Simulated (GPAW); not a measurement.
## Ballistic transport through a carbon nanotube (4, 4); one C replaced by Fe, cheap and dear

Aim: T(E), conductance and thermopower of a carbon nanotube (4, 4); one C replaced by Fe, and what cheaper settings cost in accuracy.

Method: GPAW LCAO, PAW setups; Landauer transmission from Green's functions with principal layers (ASE), zero bias, in GPAW 26.7.0.

## 1. Set-up

The cell holds 192 atoms: 191 C and 1 Fe. Cell: a = 13.424 Å, b = 13.424 Å, c = 29.514 Å, α = 90.0°, β = 90.0°, γ = 90.0°. Regions: left lead, 80 atoms (80 C); channel, 32 atoms (31 C and 1 Fe); right lead, 80 atoms (80 C). Vacuum lies along a and b. The structure is stacked along c, and the current runs across the ab planes.

## 2. GPAW, szp

The second zeta is dropped, the polarisation orbitals stay.

File run.py:

```python
import json
import numpy as np
from ase import Atoms
from ase.transport.calculators import TransportCalculator
from gpaw import GPAW, FermiDirac
from gpaw.lcao.tools import get_lcao_hamiltonian
from scipy.linalg import eigh

# The junction with lead layers at both ends, along the third cell vector
device = Atoms(
    ['C', 'C', 'C', 'C', 'C', 'C', 'C', 'C', 'C', 'C', 'C', 'C', 'C', 'C', 'C', 'C', 'C', 'C', 'C', 'C', 'C', 'C', 'C', 'C', 'C', 'C', 'C', 'C', 'C', 'C', 'C', 'C', 'C', 'C', 'C', 'C', 'C', 'C', 'C', 'C', 'C', 'C', 'C', 'C', 'C', 'C', 'C', 'C', 'C', 'C', 'C', 'C', 'C', 'C', 'C', 'C', 'C', 'C', 'C', 'C', 'C', 'C', 'C', 'C', 'C', 'C', 'C', 'C', 'C', 'C', 'C', 'C', 'C', 'C', 'C', 'C', 'C', 'C', 'C', 'C', 'C', 'C', 'C', 'C', 'C', 'C', 'C', 'C', 'C', 'Fe', 'C', 'C', 'C', 'C', 'C', 'C', 'C', 'C', 'C', 'C', 'C', 'C', 'C', 'C', 'C', 'C', 'C', 'C', 'C', 'C', 'C', 'C', 'C', 'C', 'C', 'C', 'C', 'C', 'C', 'C', 'C', 'C', 'C', 'C', 'C', 'C', 'C', 'C', 'C', 'C', 'C', 'C', 'C', 'C', 'C', 'C', 'C', 'C', 'C', 'C', 'C', 'C', 'C', 'C', 'C', 'C', 'C', 'C', 'C', 'C', 'C', 'C', 'C', 'C', 'C', 'C', 'C', 'C', 'C', 'C', 'C', 'C', 'C', 'C', 'C', 'C', 'C', 'C', 'C', 'C', 'C', 'C', 'C', 'C', 'C', 'C', 'C', 'C', 'C', 'C', 'C', 'C', 'C', 'C', 'C', 'C', 'C', 'C', 'C', 'C', 'C', 'C'],
    positions=[
        [4.00000, 6.71200, 0.61488],
        [4.36334, 5.35600, 0.61488],
        [5.35600, 9.06066, 0.61488],
        [6.71200, 9.42400, 0.61488],
        [6.71200, 4.00000, 0.61488],
        [8.06800, 4.36334, 0.61488],
        [9.06066, 8.06800, 0.61488],
        [9.42400, 6.71200, 0.61488],
        [4.09241, 7.41392, 1.84463],
        [4.79433, 8.62967, 1.84463],
        [4.79433, 4.79433, 1.84463],
        [6.01008, 4.09241, 1.84463],
        [7.41392, 9.33159, 1.84463],
        [8.62967, 8.62967, 1.84463],
        [8.62967, 4.79433, 1.84463],
        [9.33159, 6.01008, 1.84463],
        [4.00000, 6.71200, 3.07439],
        [4.36334, 5.35600, 3.07439],
        [5.35600, 9.06066, 3.07439],
        [6.71200, 9.42400, 3.07439],
        [6.71200, 4.00000, 3.07439],
        [8.06800, 4.36334, 3.07439],
        [9.06066, 8.06800, 3.07439],
        [9.42400, 6.71200, 3.07439],
        [4.09241, 7.41392, 4.30415],
        [4.79433, 8.62967, 4.30415],
        [4.79433, 4.79433, 4.30415],
        [6.01008, 4.09241, 4.30415],
        [7.41392, 9.33159, 4.30415],
        [8.62967, 8.62967, 4.30415],
[... 156 atom lines left out ...]
        [4.79433, 4.79433, 28.89927],
        [6.01008, 4.09241, 28.89927],
        [7.41392, 9.33159, 28.89927],
        [8.62967, 8.62967, 28.89927],
        [8.62967, 4.79433, 28.89927],
        [9.33159, 6.01008, 28.89927]],
    cell=[[13.424, 0.0, 0.0], [0.0, 13.424, 0.0], [0.0, 0.0, 29.51415]],
    pbc=True,
    magmoms=[0.0, 0.0, 0.0, 0.0, 0.0, 0.0, 0.0, 0.0, 0.0, 0.0, 0.0, 0.0, 0.0, 0.0, 0.0, 0.0, 0.0, 0.0, 0.0, 0.0, 0.0, 0.0, 0.0, 0.0, 0.0, 0.0, 0.0, 0.0, 0.0, 0.0, 0.0, 0.0, 0.0, 0.0, 0.0, 0.0, 0.0, 0.0, 0.0, 0.0, 0.0, 0.0, 0.0, 0.0, 0.0, 0.0, 0.0, 0.0, 0.0, 0.0, 0.0, 0.0, 0.0, 0.0, 0.0, 0.0, 0.0, 0.0, 0.0, 0.0, 0.0, 0.0, 0.0, 0.0, 0.0, 0.0, 0.0, 0.0, 0.0, 0.0, 0.0, 0.0, 0.0, 0.0, 0.0, 0.0, 0.0, 0.0, 0.0, 0.0, 0.0, 0.0, 0.0, 0.5, 0.0, 0.5, 0.0, 0.0, 0.0, 3.0, 0.0, 0.0, 0.0, 0.0, 0.0, 0.0, 0.0, 0.0, 0.0, 0.0, 0.0, 0.0, 0.0, 0.0, 0.0, 0.0, 0.0, 0.0, 0.0, 0.5, 0.5, 0.0, 0.0, 0.0, 0.0, 0.0, 0.0, 0.0, 0.0, 0.0, 0.0, 0.0, 0.0, 0.0, 0.0, 0.0, 0.0, 0.0, 0.0, 0.0, 0.0, 0.0, 0.0, 0.0, 0.0, 0.0, 0.0, 0.0, 0.0, 0.0, 0.0, 0.0, 0.0, 0.0, 0.0, 0.0, 0.0, 0.0, 0.0, 0.0, 0.0, 0.0, 0.0, 0.0, 0.0, 0.0, 0.0, 0.0, 0.0, 0.0, 0.0, 0.0, 0.0, 0.0, 0.0, 0.0, 0.0, 0.0, 0.0, 0.0, 0.0, 0.0, 0.0, 0.0, 0.0, 0.0, 0.0, 0.0, 0.0, 0.0, 0.0, 0.0, 0.0, 0.0, 0.0, 0.0, 0.0, 0.0, 0.0, 0.0, 0.0, 0.0])

# One principal layer of the lead: the first 48 atoms of the device
lead = Atoms(
    ['C', 'C', 'C', 'C', 'C', 'C', 'C', 'C', 'C', 'C', 'C', 'C', 'C', 'C', 'C', 'C', 'C', 'C', 'C', 'C', 'C', 'C', 'C', 'C', 'C', 'C', 'C', 'C', 'C', 'C', 'C', 'C', 'C', 'C', 'C', 'C', 'C', 'C', 'C', 'C', 'C', 'C', 'C', 'C', 'C', 'C', 'C', 'C'],
    positions=[
        [4.00000, 6.71200, 0.61488],
        [4.36334, 5.35600, 0.61488],
        [5.35600, 9.06066, 0.61488],
        [6.71200, 9.42400, 0.61488],
        [6.71200, 4.00000, 0.61488],
        [8.06800, 4.36334, 0.61488],
        [9.06066, 8.06800, 0.61488],
        [9.42400, 6.71200, 0.61488],
        [4.09241, 7.41392, 1.84463],
        [4.79433, 8.62967, 1.84463],
        [4.79433, 4.79433, 1.84463],
        [6.01008, 4.09241, 1.84463],
        [7.41392, 9.33159, 1.84463],
        [8.62967, 8.62967, 1.84463],
        [8.62967, 4.79433, 1.84463],
        [9.33159, 6.01008, 1.84463],
        [4.00000, 6.71200, 3.07439],
        [4.36334, 5.35600, 3.07439],
        [5.35600, 9.06066, 3.07439],
        [6.71200, 9.42400, 3.07439],
        [6.71200, 4.00000, 3.07439],
        [8.06800, 4.36334, 3.07439],
        [9.06066, 8.06800, 3.07439],
        [9.42400, 6.71200, 3.07439],
        [4.09241, 7.41392, 4.30415],
        [4.79433, 8.62967, 4.30415],
        [4.79433, 4.79433, 4.30415],
        [6.01008, 4.09241, 4.30415],
        [7.41392, 9.33159, 4.30415],
        [8.62967, 8.62967, 4.30415],
        [8.62967, 4.79433, 4.30415],
        [9.33159, 6.01008, 4.30415],
        [4.00000, 6.71200, 5.53390],
        [4.36334, 5.35600, 5.53390],
        [5.35600, 9.06066, 5.53390],
        [6.71200, 9.42400, 5.53390],
        [6.71200, 4.00000, 5.53390],
        [8.06800, 4.36334, 5.53390],
        [9.06066, 8.06800, 5.53390],
        [9.42400, 6.71200, 5.53390],
        [4.09241, 7.41392, 6.76366],
        [4.79433, 8.62967, 6.76366],
        [4.79433, 4.79433, 6.76366],
        [6.01008, 4.09241, 6.76366],
        [7.41392, 9.33159, 6.76366],
        [8.62967, 8.62967, 6.76366],
        [8.62967, 4.79433, 6.76366],
        [9.33159, 6.01008, 6.76366]],
    cell=[[13.424, 0.0, 0.0], [0.0, 13.424, 0.0], [0.0, 0.0, 7.37854]],
    pbc=True,
    magmoms=[0.0, 0.0, 0.0, 0.0, 0.0, 0.0, 0.0, 0.0, 0.0, 0.0, 0.0, 0.0, 0.0, 0.0, 0.0, 0.0, 0.0, 0.0, 0.0, 0.0, 0.0, 0.0, 0.0, 0.0, 0.0, 0.0, 0.0, 0.0, 0.0, 0.0, 0.0, 0.0, 0.0, 0.0, 0.0, 0.0, 0.0, 0.0, 0.0, 0.0, 0.0, 0.0, 0.0, 0.0, 0.0, 0.0, 0.0, 0.0])

settings = dict(mode='lcao', basis='szp(dzp)', xc='PBE', h=0.18,
                occupations=FermiDirac(0.1), maxiter=250,
                mixer=dict(beta=0.05, nmaxold=8, weight=100.0),
                convergence=dict(density=0.0001))
energies = np.arange(-2, 2 + 1e-9, 0.05)
eta = 0.0001
n1, n2 = 1, 1
# k and -k transmit alike, so half of the mesh across the current serves
mesh = [(i, j) for i in range(n1) for j in range(n2) if (i, j) <= (-i % n1, -j % n2)]
weights = np.array([1 if (i, j) == (-i % n1, -j % n2) else 2 for i, j in mesh]) / (n1 * n2)

# [... helper functions left out ...]
fermi_lead = ground_state(lead, (1, 1, 15), 'lead.txt')
fermi_device = ground_state(device, (1, 1, 3), 'device.txt')
# [... loop over the mesh left out, but for ...]
        # Shift the lead onto the potential of the device's first layer
        shift = ((H[:, 0, 0] - H0[:, 0, 0]) / S0[0, 0]).real.mean()
# [...]
kT = 8.617333e-5 * 200
bias = [0.1, 0.2, 0.5, 1.0, 1.5, 2.0]
# [... integrals and printing left out ...]
```

Run with:

```console
OMP_NUM_THREADS=1 OPENBLAS_NUM_THREADS=1 python run.py
```

What it wrote:

```text
basis functions: device 1728, principal layer 432
Fermi level: lead -2.5698 eV, device -2.5738 eV; lead shifted by 0.0050 eV
largest coupling past the next layer 4.46e-15 eV, largest misfit of the first layer 0.050 eV
  E-E_F (eV)   T up        T down      [channel counts left out]
    -2.000    2.9925e+00  2.9701e+00
    -1.950    2.9797e+00  2.9521e+00
    -1.900    2.9455e+00  2.9184e+00
    -1.850    2.8574e+00  2.8363e+00
    -1.800    2.6074e+00  2.5953e+00
    -1.750    1.3029e+00  1.2949e+00
    -1.700    9.9538e-01  9.9608e-01
    -1.650    1.0079e+00  1.0104e+00
    -1.600    1.0276e+00  1.0333e+00
    -1.550    1.0479e+00  1.0568e+00
    -1.500    1.0688e+00  1.0805e+00
    -1.450    1.0886e+00  1.1027e+00
    -1.400    1.1073e+00  1.1228e+00
    -1.350    1.1247e+00  1.1409e+00
    -1.300    1.1401e+00  1.1567e+00
    -1.250    1.1497e+00  1.1693e+00
[...]
1.650    4.8415e+00  5.0113e+00
     1.700    4.7786e+00  4.9701e+00
     1.750    4.7032e+00  4.9170e+00
     1.800    4.6524e+00  4.8617e+00
     1.850    4.7577e+00  4.8581e+00
     1.900    4.9670e+00  4.9702e+00
     1.950    5.0339e+00  5.0712e+00
     2.000    5.0091e+00  5.0780e+00
conductance at 200 K: 1.7331 G0 a cell; thermopower 0.3331 uV/K
current from the zero-bias T(E) at 0.1 V: 13.399 uA
current from the zero-bias T(E) at 0.2 V: 26.617 uA
current from the zero-bias T(E) at 0.5 V: 63.451 uA
current from the zero-bias T(E) at 1.0 V: 120 uA
current from the zero-bias T(E) at 1.5 V: 177.76 uA
current from the zero-bias T(E) at 2.0 V: 236.49 uA
```

Elapsed: 1.6 h, on 1 thread of Arm Neoverse V1, shared host; peak memory 5.1 GiB.

This step gave:

* conductance: 1.733 G₀
* largest coupling past the next principal layer: 4.46e-15 eV
* largest misfit of the first principal layer: 0.05047 eV
* shift that aligns the lead: 0.005042 eV
* basis functions of the junction: 1728
* basis functions of a principal layer: 432
* transmission at the Fermi level, spin up: 1.569
* transmission at the Fermi level, spin down: 1.910

Each spin. The transmission, zone mean by energy, zero at the Fermi level:

```csv
energy (eV),"T, spin up","T, spin down"
-2.00,2.99,2.97
-1.90,2.95,2.92
-1.80,2.61,2.60
-1.70,0.995,0.996
-1.55,1.05,1.06
-1.45,1.09,1.10
-1.35,1.12,1.14
-1.25,1.15,1.17
-1.15,1.10,1.17
-1.05,0.900,1.11
-0.90,1.43,0.941
-0.85,1.47,0.951
-0.80,1.46,1.01
-0.70,1.30,1.22
-0.60,1.06,1.43
-0.50,0.945,1.61
-0.40,1.02,1.75
-0.25,1.27,1.89
-0.15,1.42,1.94
-0.05,1.53,1.93
0.00,1.57,1.91
0.05,1.62,1.83
0.15,1.68,1.49
0.25,1.73,0.985
0.40,1.77,1.30
0.50,1.79,1.53
0.60,1.81,1.64
0.70,1.81,1.70
0.80,1.81,1.74
0.90,1.81,1.76
1.05,2.80,2.72
1.15,3.61,3.58
1.25,5.56,5.59
1.35,5.61,5.68
1.45,5.58,5.68
1.55,5.55,5.68
1.70,4.78,4.97
1.80,4.65,4.86
1.90,4.97,4.97
2.00,5.01,5.08
```

Not self-consistent under bias; the bias window is split evenly. The current through one cell, from the zero-bias transmission by bias:

```csv
bias (V),"current through one cell, from the zero-bias transmission (μA)"
0.100,13.4
0.200,26.6
0.500,63.5
1.000,120
1.500,178
2.000,236
```

Table of transmission of the three most open eigenchannels by energy, zero at the Fermi level:

```csv
energy (eV),channel 1 up,channel 2 up,channel 3 up,channel 1 down,channel 2 down,channel 3 down
-2.000,0.999,0.997,0.855,0.999,0.997,0.858
-1.800,0.999,0.909,0.597,0.999,0.905,0.601
-1.600,0.996,0.0321,3.3e-10,0.997,0.0367,3.3e-10
-1.400,0.995,0.112,7.9e-12,0.998,0.125,6.7e-12
-1.200,0.996,0.148,1.6e-12,0.993,0.183,1.0e-12
-1.000,0.800,0.304,0,0.940,0.111,0
-0.800,0.849,0.609,0,0.958,0.0551,0
-0.600,0.933,0.129,0,0.994,0.435,0
-0.400,0.950,0.0681,0,0.999,0.752,0
-0.200,0.957,0.388,0,0.999,0.923,0
0.000,0.975,0.594,0,0.973,0.937,0
0.200,0.968,0.739,0,0.961,0.238,0
0.400,0.968,0.801,0,0.958,0.340,0
0.600,0.976,0.829,1.3e-12,0.967,0.675,1.4e-12
0.800,0.983,0.830,7.2e-11,0.975,0.764,7.2e-11
1.000,0.990,0.823,0.261,0.982,0.798,0.247
1.200,0.997,0.975,0.968,0.997,0.993,0.975
1.400,0.998,0.993,0.989,0.998,0.990,0.990
1.600,0.999,0.995,0.994,0.999,0.994,0.994
1.800,0.997,0.996,0.987,0.997,0.996,0.990
2.000,0.998,0.998,0.966,0.998,0.998,0.965
```

Site moment by element, in μB:

```csv
element,atoms,mean,spread (r.m.s.),least,largest
C,191,0.000,0.001,-0.005,0.008
Fe,1,0.468,0.000,0.468,0.468
```

The atoms farthest from the mean of their element:

```csv
atom,"x, y, z (Å)",site moment (μB)
C100,"6.71, 4.00, 15.37",0.008
C84,"6.71, 4.00, 12.91",0.008
C98,"4.36, 5.36, 15.37",-0.005
C82,"4.36, 5.36, 12.91",-0.005
C94,"8.63, 4.79, 14.14",0.004
C106,"4.79, 4.79, 16.60",0.003
C75,"4.79, 4.79, 11.68",0.003
C96,"9.33, 6.01, 14.14",-0.002
```

Couplings past the next layer reach 4.5e-15 eV, small enough to drop; the matrix elements of the cell's first layer differ from the bulk lead's by up to 0.050 eV. That layer keeps its own values in the calculation, and only beyond it is the lead taken as perfect.

## 3. GPAW, sz, basis sz(dzp)

One function for each valence shell of the setup, as for a first survey of a large system.

run.py, as its differences from that of step 2:

```diff
@@ -109,3 +109,3 @@
 
-settings = dict(mode='lcao', basis='szp(dzp)', xc='PBE', h=0.18,
+settings = dict(mode='lcao', basis='sz(dzp)', xc='PBE', h=0.18,
                 occupations=FermiDirac(0.1), maxiter=250,
```

What it wrote:

```text
basis functions: device 770, principal layer 192
Fermi level: lead -3.4217 eV, device -3.3902 eV; lead shifted by 0.0024 eV
largest coupling past the next layer 3.58e-15 eV, largest misfit of the first layer 0.042 eV
  E-E_F (eV)   T up        T down      [channel counts left out]
    -2.000    3.0026e+00  2.9682e+00
    -1.950    2.9904e+00  2.9595e+00
    -1.900    2.9497e+00  2.9261e+00
    -1.850    2.8356e+00  2.8194e+00
    -1.800    2.2975e+00  2.2727e+00
    -1.750    1.0284e+00  1.0341e+00
    -1.700    1.0581e+00  1.0690e+00
    -1.650    1.0779e+00  1.0930e+00
    -1.600    1.0953e+00  1.1136e+00
    -1.550    1.1104e+00  1.1307e+00
    -1.500    1.1236e+00  1.1442e+00
    -1.450    1.1350e+00  1.1541e+00
    -1.400    1.1442e+00  1.1602e+00
    -1.350    1.1480e+00  1.1620e+00
    -1.300    1.1354e+00  1.1585e+00
    -1.250    1.0692e+00  1.1475e+00
[...]
1.650    5.5190e+00  5.5794e+00
     1.700    5.3282e+00  5.4292e+00
     1.750    4.9973e+00  5.0882e+00
     1.800    4.9675e+00  5.0778e+00
     1.850    4.9266e+00  5.0553e+00
     1.900    4.9445e+00  5.0369e+00
     1.950    5.1699e+00  5.0960e+00
     2.000    5.3501e+00  5.2647e+00
conductance at 200 K: 1.7766 G0 a cell; thermopower -1.435 uV/K
current from the zero-bias T(E) at 0.1 V: 13.775 uA
current from the zero-bias T(E) at 0.2 V: 27.549 uA
current from the zero-bias T(E) at 0.5 V: 68.161 uA
current from the zero-bias T(E) at 1.0 V: 126.98 uA
current from the zero-bias T(E) at 1.5 V: 179.4 uA
current from the zero-bias T(E) at 2.0 V: 233.5 uA
```

Run time: 14 min. Hardware: 1 thread; peak memory 3.8 GiB.

Numbers from this step:

| Item | Value |
| --- | --- |
| conductance | 1.777 G₀ |
| largest coupling past the next principal layer | 3.58e-15 eV |
| largest misfit of the first principal layer | 0.04172 eV |
| shift that aligns the lead | 0.002420 eV |
| basis functions of the junction | 770 |
| basis functions of a principal layer | 192 |
| transmission at the Fermi level, spin up | 1.590 |
| transmission at the Fermi level, spin down | 1.952 |

Each spin. Table of transmission, zone mean by energy, zero at the Fermi level:

```csv
energy (eV),"T, spin up","T, spin down"
-2.00,3.00,2.97
-1.85,2.84,2.82
-1.70,1.06,1.07
-1.60,1.10,1.11
-1.45,1.14,1.15
-1.30,1.14,1.16
-1.15,0.478,1.09
-1.05,1.04,0.966
-0.90,1.35,0.774
-0.75,1.21,0.901
-0.60,0.995,1.23
-0.50,1.02,1.44
-0.35,1.22,1.68
-0.20,1.43,1.84
-0.05,1.58,1.93
0.00,1.59,1.95
0.05,1.65,1.97
0.20,1.72,1.97
0.35,1.77,1.68
0.50,1.79,1.03
0.60,1.80,1.37
0.75,1.80,1.61
0.90,1.80,1.70
1.05,1.78,1.73
1.15,1.77,1.73
1.30,1.74,1.73
1.45,5.43,5.41
1.60,5.55,5.59
1.70,5.33,5.43
1.85,4.93,5.06
2.00,5.35,5.26
```

Not self-consistent under bias; the bias window is split evenly. Current through one cell, from the zero-bias transmission against bias:

```csv
bias (V),"current through one cell, from the zero-bias transmission (μA)"
0.100,13.8
0.200,27.5
0.500,68.2
1.000,127
1.500,179
2.000,234
```

Table of transmission of the three most open eigenchannels by energy, zero at the Fermi level:

```csv
energy (eV),channel 1 up,channel 2 up,channel 3 up,channel 1 down,channel 2 down,channel 3 down
-2.0000,0.999,0.998,0.871,0.999,0.998,0.866
-1.7500,0.997,0.0315,7.0e-8,0.997,0.0369,7.1e-8
-1.5000,0.998,0.126,1.6e-11,0.999,0.146,1.3e-11
-1.2500,0.905,0.165,1.3e-12,0.963,0.184,0
-1.0000,0.782,0.438,0,0.744,0.144,0
-0.7500,0.977,0.229,0,0.849,0.0516,0
-0.5000,0.985,0.0305,0,0.970,0.473,0
-0.2500,0.983,0.385,0,0.997,0.800,0
0.0000,0.996,0.594,0,0.997,0.955,0
0.2500,0.983,0.757,0,0.983,0.956,0
0.5000,0.983,0.806,0,0.981,0.0437,0
0.7500,0.986,0.815,0,0.983,0.630,0
1.0000,0.990,0.798,1.7e-12,0.987,0.734,1.6e-12
1.2500,0.994,0.759,4.9e-10,0.991,0.744,4.4e-10
1.5000,0.997,0.991,0.986,0.997,0.996,0.980
1.7500,0.998,0.996,0.994,0.998,0.995,0.994
2.0000,0.997,0.997,0.968,0.997,0.997,0.971
```

Site moment by element, in μB:

```csv
element,atoms,mean,spread (r.m.s.),least,largest
C,191,0.000,0.001,-0.004,0.007
Fe,1,0.627,0.000,0.627,0.627
```

The atoms farthest from the mean of their element:

```csv
atom,"x, y, z (Å)",site moment (μB)
C100,"6.71, 4.00, 15.37",0.007
C84,"6.71, 4.00, 12.91",0.006
C98,"4.36, 5.36, 15.37",-0.004
C82,"4.36, 5.36, 12.91",-0.004
C92,"6.01, 4.09, 14.14",-0.004
C94,"8.63, 4.79, 14.14",0.003
C97,"4.00, 6.71, 15.37",0.003
C81,"4.00, 6.71, 12.91",0.003
```

The transmission at the Fermi level comes to 1.59 (T, spin up) and 1.95 (T, spin down). The current reaches 234 μA at 2 V, 0.85 times what the ratio of current to bias at 0.1 V would give.

[end of part 1 of 2]

[Logs are printed without paths, hosts, clocks, repeated set-up lines and the standing remarks that a program may print on its own settings, such as how far it seeks lower states.]

[Hosts, paths, dates, database ids (printed as entryN), source tags and the programs' standing remarks are cut or masked in the printed files.]
